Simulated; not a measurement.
**Ionisation potential and electron affinity of ZrSeS (1T monolayer)**

Aim: where the band edges of ZrSeS (1T monolayer) lie below the vacuum, level by level.

Main program and level: unnamed code; density functionals and G0W0, plane waves, PAW, Coulomb interaction cut off across the vacuum.

## Step 1: The structure

The cell holds 3 atoms: 1 Zr, 1 S and 1 Se. Its edges and angles: a = 3.659 Å, b = 3.659 Å, c = 29.300 Å, α = 90.0°, β = 90.0°, γ = 120.0°. Vacuum lies along c.

The structure was relaxed with PBEsol-D3(BJ). The runs that relaxed it are not among those shown. The Coulomb interaction is cut off across the vacuum.

## Step 2: PBEsol, 6×6×1 mesh

The cheap functional maps the bands first; the places of the edges decide which points the dearer methods must see.

This step: DFT, PBEsol, plane waves, PAW; PAW set soft_1.

input.yaml

```yaml
crystal:
  lattice:
    - [3.6593573383, 0.0, 0.0]
    - [-1.8296786691, 3.1690964165, 0.0]
    - [0.0, 0.0, 29.3]
  atoms:
    - { symbol: Zr, position: [0.0, 0.0, 0.5040605163] }
    - { symbol: S, position: [0.3333333333, 0.6666666667, 0.5518313678] }
    - { symbol: Se, position: [0.6666666667, 0.3333333333, 0.4481686322] }
  periodic: [true, true, false]
kpoints:
  mp_grid: { grid: [6, 6, 1] }
  band_path:
    path:
      - [0, 0, 0]
      - [0.5, 0, 0]
      - [0.3333333333333, 0.3333333333333, 0]
      - [0, 0, 0]
    npoints: 10
hamiltonian:
  xc: pbesol
  pseudopotentials: { kind: paw, paw: { folder: soft_1 }, xc_functional: pbe }
scf:
  occupations: { method: fermi_dirac, width: 0.02 }
  n_extra_bands: 5
output:
  eigenvalues: true
  write_density: true
  write_potential: true
  elf: true
  volumetric_format: npy
```

Launch:

```
$ dft run input.yaml --threads 4 --pin off --max-ram 17510MiB --backend cpu --events-out ev --progress --plain --runs-dir out
```

Numbers of over 12 decimals in the logs are rounded to 6 here.

Log:

```text
scf.n_extra_bands = 5 over 17 filled bands (N_el = 34.0): the run solves 22 bands
Engine: dft, aarch64-unknown-linux-gnu
Pseudopotentials: kind: paw
Pseudopotential: Zr, paw, valence charge 12, recommended cutoff 420 eV (normal), soft_1/Zr.paw
Pseudopotential: S, paw, valence charge 6, recommended cutoff 420 eV (normal), soft_1/S.paw
Pseudopotential: Se, paw, valence charge 16, recommended cutoff 420 eV (normal), soft_1/Se.paw
Functional definition: PBEsol
  exchange = pbesol_x
  correlation = pbesol_c
Crystal: 3 atoms, lattice volume = 339.788 Å³
Basis set: ecut = 420 eV, 6577 PW (Γ)
Bands: 22, of which v1, the nominal top of the filled ones, is band 17 counted from 1 (16 counted from 0)
Symmetry: 6 space group operations
Space group: P3m1 (ITA 156), of the structure as read, at distance tolerance 7.0e-5 Å
k-points: 7 of 36 (time reversal used)
Non-local potential: Zr, projectors of the file, l = 0: 3, l = 1: 2, l = 2: 2, l = 3: 1
Non-local potential: S, projectors of the file, l = 0: 2, l = 1: 2, l = 2: 1
Non-local potential: Se, projectors of the file, l = 0: 2, l = 1: 2, l = 2: 3, l = 3: 1
PAW form: soft (Blöchl's): semilocal exchange-correlation on the pseudo side does not see the compensation charge
PAW frozen core: Zr, regenerated for the run's functional, and the local potential with it (the file was generated under x = pbe(κ = 0.804, μ = 0.219515), c = pbe(β = 0.066725))
PAW frozen core: S, regenerated for the run's functional, and the local potential with it (the file was generated under x = pbe(κ = 0.804, μ = 0.219515), c = pbe(β = 0.066725))
PAW frozen core: Se, regenerated for the run's functional, and the local potential with it (the file was generated under x = pbe(κ = 0.804, μ = 0.219515), c = pbe(β = 0.066725))
PAW one-centre angular grid: Zr, 590 points (default); XC on 64 Gauss nodes
PAW one-centre angular grid: S, 110 points (default); XC on 64 Gauss nodes
PAW one-centre angular grid: Se, 590 points (default); XC on 64 Gauss nodes
Initial density: superposition of atomic densities (neutral atoms: chi_scale 0, normalization atom)
Initial wavefunctions: pseudopotential atomic-orbital guess
Functional: x = pbesol(κ = 0.804, μ = 0.123457), c = pbesol(β = 0.046)
SCF iter   1: F=—  HF=-10442.729491 eV  |F-HF|=—  |Δ(HF+E_count)|=         —  Δρ=1.95e-2  dr2=2.02e0  ethr=3.10e-3  ⟨swp⟩=16.0  Hψ=1303  notcnv=0
preconditioner: auto → none  [insulator: Δε(μ)=1.101 eV  Ē_g=8.746 eV  σ=0.020 eV  W_gap=1.00  n_scr=16 (ndim 8)  ℏωp=8.1 eV  f_vac=0.759  D(μ)=0.00/eV (n_scr^D=0)  ε∞_Penn≈1.8]
SCF iter   2: F=—  HF=-10442.135035 eV  |F-HF|=—  |Δ(HF+E_count)|=   5.94e-1  Δρ=8.69e-3  dr2=3.20e-1  ethr=3.10e-3  ⟨swp⟩=4.9  Hψ=464  notcnv=0  defer=6
SCF iter   3: F=—  HF=-10442.142024 eV  |F-HF|=—  |Δ(HF+E_count)|=   6.99e-3  Δρ=5.44e-3  dr2=4.62e-1  ethr=9.40e-4  ⟨swp⟩=4.3  Hψ=328  notcnv=0  defer=6
SCF iter   4: F=—  HF=-10442.094595 eV  |F-HF|=—  |Δ(HF+E_count)|=   4.74e-2  Δρ=3.30e-3  dr2=1.30e-1  ethr=9.40e-4  ⟨swp⟩=4.0  Hψ=291  notcnv=0  defer=5
SCF iter   5: F=—  HF=-10442.080686 eV  |F-HF|=—  |Δ(HF+E_count)|=   1.39e-2  Δρ=1.80e-3  dr2=2.18e-2  ethr=3.82e-4  ⟨swp⟩=3.3  Hψ=279  notcnv=0  defer=5
SCF iter   6: F=—  HF=-10442.078974 eV  |F-HF|=—  |Δ(HF+E_count)|=   1.71e-3  Δρ=1.14e-3  dr2=7.21e-3  ethr=6.40e-5  ⟨swp⟩=2.3  Hψ=233  notcnv=0  defer=5
SCF iter   7: F=—  HF=-10442.078321 eV  |F-HF|=—  |Δ(HF+E_count)|=   6.53e-4  Δρ=4.22e-4  dr2=1.09e-3  ethr=2.12e-5  ⟨swp⟩=2.0  Hψ=210  notcnv=0  defer=5
SCF iter   8: F=—  HF=-10442.078231 eV  |F-HF|=—  |Δ(HF+E_count)|=   9.03e-5  Δρ=8.70e-5  dr2=5.47e-5  ethr=3.21e-6  ⟨swp⟩=2.6  Hψ=219  notcnv=0  defer=5
SCF iter   9: F=—  HF=-10442.078219 eV  |F-HF|=—  |Δ(HF+E_count)|=   1.20e-5  Δρ=1.88e-5  dr2=2.49e-6  ethr=1.61e-7  ⟨swp⟩=3.4  Hψ=325  notcnv=0  defer=5
SCF iter  10: F=-10442.078218 eV  HF=-10442.078218 eV  |F-HF|=6.01e-8  |Δ(HF+E_count)|=   6.43e-7  Δρ=3.90e-6  dr2=8.02e-8  ethr=2.94e-10  ⟨swp⟩=12.3  Hψ=840  notcnv=0
SCF 1 converged in 10 iterations: F = -10442.078218 eV  dr2 = 8.02e-8
[...]
NSCF: frozen V_eff on 31 k-points
WARN: The output density's exchange-correlation potential varies sharply where the density is thin. Do not read a vacuum level from v_tot or v_xc, or from such a field of the output density. On a cell that repeats whose density bears no net charge and no dipole along the vacuum's axis use v_es (v_loc + v_h of the components); under efield.dipole_correction with no amplitude use v_es + v_field, which holds any externa [...]
SCF converged after 10 iterations
Free energy (F): -10442.078218 eV
Harris-Foulkes:  -10442.078218 eV  (|F-HF|=6.01e-8)
Internal energy: -10442.078218 eV  (E = F + TS)
E sigma→0 (E₀):  -10442.078218 eV
Entropy (-TS):   -0.000000 eV (-0.000 meV/atom)
Fermi energy:    -5.483091 eV
--- Per-component energies (eV) ---
  E_band       = -1003.073574
  E_kinetic    = 533.228186
  E_local      = -56538.229396  (includes V_loc(G=0)·N_el)
  E_nonlocal   = -243.685250
  E_hartree    = 27947.788412
  E_xc         = -327.027622
  E_vxc        = -356.196923  (∫ρ·V_xc dr)
  E_paw        = -5587.953793  (= ΣΔE_a)
  E_vpaw       = -293.756848  (= ΣTr[D̂ρ^β])
  E_aug_tail   = -0.000401  (compensation charges beyond the density's cutoff)
  E_ewald      = 23772.565524
  E_core_change = 1.236122  (= ΣΔE_core)
  E_smearing   = -0.000000  (= −TS)
  E_closure    = 0.000000  (closes the sum)
  Σ components = -10442.078218   (vs F -10442.078218, Δ=0.00e0)
--- Band table (eV; the first three rows and the last of 7) ---
  k-point 0: bands = [... 13 lower, -8.6721, -7.0630, -5.7193, -5.7193, -4.5540, -4.5540, -3.8141, -0.9292, ... 1 higher]
  k-point 1: bands = [... 13 lower, -8.5471, -7.4106, -6.5762, -6.3989, -4.5908, -3.7391, -3.3582, -1.7927, ... 1 higher]
  k-point 2: bands = [... 13 lower, -8.6226, -8.4787, -6.9867, -6.7913, -5.0547, -3.0426, -2.8174, -1.0183, ... 1 higher]
  k-point 6: bands = [... 13 lower, -9.2989, -8.1090, -7.8805, -7.8142, -3.7328, -3.2432, -3.0109, -1.0001, ... 1 higher]
```

It took 6.8 s on 4 threads of Arm Neoverse V1, shared host; peak memory 0.54 GiB.

The column dr2 measures how far the density is from self-consistency, as an energy; F and HF (Harris–Foulkes) agree once it is small.

This step gave:

```
filled bands                    : 17
gap                             : 0.4806 eV
valence top at                  : Γ
conduction bottom at            : M
least direct gap                : 1.165 eV
cell height                     : 29.30 Å
thickness between outer atoms   : 3.037 Å
ionisation potential (top face) : 5.697 eV
electron affinity (top face)    : 5.217 eV
```

The gap is indirect, with the least direct gap 0.68 eV higher.

Table of planar mean of the electrostatic potential energy by height above the sheet's middle:

| height above the sheet's middle (Å) | planar mean of the electrostatic potential energy (eV) |
| --- | --- |
| -8.0 | 0.0219 |
| -7.5 | 0.0219 |
| -7.0 | 0.0219 |
| -6.5 | 0.0219 |
| -6.0 | 0.0218 |
| -5.5 | 0.0216 |
| -5.0 | 0.0208 |
| -4.5 | 0.0167 |
| -4.0 | -0.00132 |
| -3.5 | -0.0832 |
| -3.0 | -0.478 |
| -2.5 | -2.32 |
| -2.0 | -6.49 |
| -1.5 | -7.09 |
| -1.0 | -9.53 |
| -0.5 | -13.0 |
| 0.0 | -18.3 |
| 0.5 | -16.5 |
| 1.0 | -12.9 |
| 1.5 | -11.8 |
| 2.0 | -7.72 |
| 2.5 | -1.81 |
| 3.0 | -0.386 |
| 3.5 | -0.0938 |
| 4.0 | -0.0367 |
| 4.5 | -0.0250 |
| 5.0 | -0.0226 |
| 5.5 | -0.0221 |
| 6.0 | -0.0219 |
| 6.5 | -0.0219 |
| 7.0 | -0.0220 |
| 7.5 | -0.0219 |
| 8.0 | -0.0219 |

## Step 3: HSE06, 6×6×1 mesh

The screened hybrid is the usual rung above semilocal functionals: a quarter of exact exchange, cut off beyond a few ångström.

This step: DFT, HSE06, plane waves, PAW; PAW set soft_1.

input.yaml

```yaml
crystal:
  lattice:
    - [3.6593573383, 0.0, 0.0]
    - [-1.8296786691, 3.1690964165, 0.0]
    - [0.0, 0.0, 29.3]
  atoms:
    - { symbol: Zr, position: [0.0, 0.0, 0.5040605163] }
    - { symbol: S, position: [0.3333333333, 0.6666666667, 0.5518313678] }
    - { symbol: Se, position: [0.6666666667, 0.3333333333, 0.4481686322] }
  periodic: [true, true, false]
kpoints:
  mp_grid: { grid: [6, 6, 1] }
  band_path:
    path: [[0.0, 0.0, 0.0], [0.5, 0.0, 0.0], [0.3333333333, 0.3333333333, 0.0]]
    npoints: 1
hamiltonian:
  xc: hse06
  pseudopotentials: { kind: paw, paw: { folder: soft_1 } }
scf:
  occupations: { method: fixed }
  n_extra_bands: 5
output:
  eigenvalues: true
```

Log:

```text
[...]
davidson cushion auto → on  (no smearing: the cushion is to keep the highest requested band from converging to the state above it; pin scf.eigensolver.cushion to override)
Crystal: 3 atoms, lattice volume = 339.788 Å³
Basis set: ecut = 420 eV, 6577 PW (Γ)
Bands: 22, of which v1, the nominal top of the filled ones, is band 17 counted from 1 (16 counted from 0)
[... 1 set-up line left out ...]
[...]
k-points: 7 of 36 (time reversal used)
[...]
iter 1 solved again at ethr=6.27e-3 eV; its pass at ethr=1.00e-1 eV (dr2=2.13e0 eV) is discarded
[...]
SCF iter   8: F=-10559.330834 eV  HF=-10559.330836 eV  |F-HF|=1.58e-6  |Δ(HF+E_count)|=   3.21e-5  Δρ=7.72e-5  dr2=1.24e-5  ethr=4.61e-7  ⟨swp⟩=2.9  Hψ=353  notcnv=0
SCF 1 stopped early in 8 iterations: F = -10559.330834 eV  dr2 = 1.24e-5
[...]
NSCF: frozen V_eff on 3 k-points
hybrid SCF converged: 2 outer / 11 inner (+8 warm-up), last move |dexx| = 1.04e-6 eV, tail = 5.70e-8 eV
Stability not checked: this state was not tested for a lower state beside it, because the functional holds exact exchange (a hybrid, or Hartree-Fock), whose exchange loop this test does not read (fock_operator; see scf.lower_state_search)
Free energy (F): -10563.980364 eV
Frozen-core exchange: fock
[...]
Internal energy: -10563.980364 eV  (E = F + TS)
E sigma→0 (E₀):  -10563.980364 eV
Fermi energy:    -6.253344 eV
[...]
--- Band table (eV; the first three rows and the last of 7) ---
  k-point 0: bands = [... 13 lower, -9.5663, -7.7099, -6.2533, -6.2533, -4.2496, -4.2496, -3.4157, -0.6441, ... 1 higher]
  k-point 1: bands = [... 13 lower, -9.4406, -8.0467, -7.1951, -6.9354, -4.3054, -3.3966, -2.9580, -1.4677, ... 1 higher]
  k-point 2: bands = [... 13 lower, -9.4353, -9.3704, -7.6577, -7.4269, -4.8120, -2.5829, -2.3457, -0.6459, ... 1 higher]
  k-point 6: bands = [... 13 lower, -10.1679, -8.9316, -8.6363, -8.6114, -3.3178, -2.8315, -2.5503, -0.6348, ... 1 higher]
  the weakly bound empty levels are not read free of the cell's end (exact_exchange)
```

It took 91 s on 4 threads; peak memory 4.8 GiB.

This step gave:

```
gap                             : 1.229 eV
valence top at                  : Γ
conduction bottom at            : M
least direct gap                : 2.004 eV
cell height                     : 29.30 Å
thickness between outer atoms   : 3.037 Å
ionisation potential (top face) : 6.214 eV
electron affinity (top face)    : 4.985 eV
exact-exchange fraction         : 0.25
```

The gap stands +0.75 eV against PBEsol.

## Step 4: G0W0@PBEsol, 219 bands, 6×6×1 mesh

G0W0 replaces the xc potential by the self-energy, built once from these orbitals. Only a window of levels is corrected, while the sums run over the empty bands that the input names. This step takes PAW set soft_1 files.

This step: G0W0 on PBEsol, plane waves, PAW; PAW set soft_1.

input.yaml

```yaml
crystal:
  lattice:
    - [3.6593573383, 0.0, 0.0]
    - [-1.8296786691, 3.1690964165, 0.0]
    - [0.0, 0.0, 29.3]
  atoms:
    - { symbol: Zr, position: [0.0, 0.0, 0.5040605163] }
    - { symbol: S, position: [0.3333333333, 0.6666666667, 0.5518313678] }
    - { symbol: Se, position: [0.6666666667, 0.3333333333, 0.4481686322] }
  periodic: [true, true, false]
kpoints:
  mp_grid: { grid: [6, 6, 1] }
hamiltonian:
  xc: pbesol
  pseudopotentials: { kind: paw, paw: { folder: soft_1 }, xc_functional: pbe }
scf:
  occupations: { method: fixed }
gw:
  n_empty_bands: 202
  ecut_chi: 41
  qp_bands: [v2, c2]
  qp_kpoints: band_edges
  screening: { model: contour_deformation }
```

Log:

```text
[...]
Crystal: 3 atoms, lattice volume = 339.788 Å³
Basis set: ecut = 420 eV, 6577 PW (Γ)
Bands: 21, of which v1, the nominal top of the filled ones, is band 17 counted from 1 (16 counted from 0)
[... 1 set-up line left out ...]
[...]
k-points: 7 of 36 (time reversal used)
[...]
3    19     -2.7854   -11.1480    -5.8577   -18.0183  0.6554    -1.6465    -1.7728  root ?
[...]
6    16     -7.8805   -17.6052     2.5928   -14.9168  0.6434    -7.9767    -7.9760  root
     6    17     -7.8142   -17.5189     2.8860   -14.4179  0.6591    -8.0317    -8.0291  root
     6    18     -3.7329   -10.0263    -5.1990   -16.1336  0.6737    -2.7363    -2.8246  root
     6    19     -3.2433   -10.7293    -4.9923   -16.6178  0.6615    -2.2665    -2.3472  root
[key lines of the parts left out:]
SCF converged after 11 iterations
Free energy (F): -10442.078218 eV
Fermi energy:    -5.719330 eV
```

Elapsed: 72 s, on 4 threads; peak memory 1.9 GiB; 4.5 min of CPU time.

Numbers from this step:

```
bands summed                                 : 219
plane waves in the screening matrix          : 181
G0W0 gap on the mesh                         : 1.267 eV
k of the valence top                         : 0, 0, 0
k of the conduction bottom                   : 0, -0.5, 0
starting gap on the mesh                     : 0.4805 eV
least direct G0W0 gap on the computed points : 2.088 eV
```

The gap on the mesh goes from 0.48 eV to 1.27 eV, a correction of +0.79 eV. Between the two edge states, bare exchange in place of the xc potential would open the gap by 6.32 eV, and correlation takes back 5.54 eV.

## Step 5: G0W0@PBEsol, 518 bands, 6×6×1 mesh

Another rung: the empty bands reach about as high as the screening cutoff, so the two stay in balance.

Changes to input.yaml since step 4:

```diff
@@ -17,5 +17,6 @@
   occupations: { method: fixed }
+  convergence: { dr2_threshold: 1.0e-10 }
 gw:
-  n_empty_bands: 202
-  ecut_chi: 41
+  n_empty_bands: 501
+  ecut_chi: 75.0
   qp_bands: [v2, c2]
```

Log:

```text
[...]
Crystal: 3 atoms, lattice volume = 339.788 Å³
Basis set: ecut = 420 eV, 6577 PW (Γ)
Bands: 21, of which v1, the nominal top of the filled ones, is band 17 counted from 1 (16 counted from 0)
[... 1 set-up line left out ...]
[...]
k-points: 7 of 36 (time reversal used)
[...]
1    19     -3.7392   -11.1203    -4.8460   -16.6129  0.6663    -3.0569    -3.0925  root
[...]
6    16     -7.8805   -17.6052     2.3691   -14.9168  0.6382    -8.2070    -8.1997  root
     6    17     -7.8142   -17.5189     2.6790   -14.4179  0.6557    -8.2516    -8.2361  root
     6    18     -3.7328   -10.0263    -5.4153   -16.1336  0.6689    -2.9981    -3.0408  root
     6    19     -3.2432   -10.7293    -5.2285   -16.6177  0.6554    -2.5472    -2.5833  root
[key lines of the parts left out:]
SCF converged after 16 iterations
Free energy (F): -10442.078218 eV
Fermi energy:    -5.719306 eV
```

Wall time 7.5 min (4 threads); peak memory 5.3 GiB; 28 min of CPU time.

This step gave:

- bands summed: 518
- plane waves in the screening matrix: 539
- G0W0 gap on the mesh: 1.355 eV
- k of the valence top: 0, 0, 0
- k of the conduction bottom: 0, -0.5, 0
- starting gap on the mesh: 0.4805 eV
- least direct G0W0 gap on the computed points: 2.164 eV

Against the run with 6×6×1 mesh, 202 empty bands, screening to 41 eV, PAW set soft_1 files, the gap moves by +0.09 eV.

## Step 6: Edges on one scale

Energies in eV below the vacuum level of the top face. Times are wall times on 4 threads of Arm Neoverse V1, shared host, good to a factor of about two.

| level | mesh | ionisation potential | electron affinity | difference | time |
| --- | --- | --- | --- | --- | --- |
| PBEsol | 6×6×1 | 5.70 | 5.22 | 0.48 | 6.8 s |
| HSE06 | 6×6×1 | 6.21 | 4.98 | 1.23 | 91 s |
| G0W0@PBEsol, 219 bands | 6×6×1 | 5.70 | 4.43 | 1.27 | 72 s |
| G0W0@PBEsol, 518 bands | 6×6×1 | 5.99 | 4.64 | 1.36 | 7.5 min |

## Step 7: Results

```
PBEsol                                           : IP 5.70 eV, EA 5.22 eV
HSE06                                            : IP 6.21 eV, EA 4.98 eV
G0W0@PBEsol, 518 bands (short of the band limit) : IP 5.99 eV, EA 4.64 eV
estimated G0W0 limit                             : IP 6.21 eV, EA 4.79 eV
known limits                                     : not at the basis limit; coarse mesh for a sheet; no spin-orbit coupling
```

In words: From 219 to 518 bands the ionisation potential grows by +0.29 eV while the gap changes by +0.09 eV. A line in one over the bands estimates limits of 6.21 eV and 4.79 eV. Against PBEsol, G0W0 at that limit moves the valence edge by −0.51 eV and the conduction edge by +0.43 eV. Absolute G0W0 levels, the valence edge above all, usually converge more slowly with bands than the gap, and all values hold for this one mesh. The mesh in the plane is coarse for a sheet; gap and any exciton binding can still move on denser ones. The many-body steps are scalar-relativistic: spin-orbit coupling is not in them.

[Paths, hosts, dates, memory and timing lines, banners, echoed tables and standing remarks are left out of the program output.]

[Logs are printed without paths, hosts, clocks, repeated set-up lines and the standing remarks that a program may print on its own settings, such as how far it seeks lower states.]

[Runs of the session that timed out or met a known fault of the program may be left out.]

[Cells called generated may have been cut or substituted from an entry of the Crystallography Open Database or the Materials Project.]

[Hosts, paths, dates, database ids (printed as entryN), source tags and the programs' standing remarks are cut or masked in the printed files.]
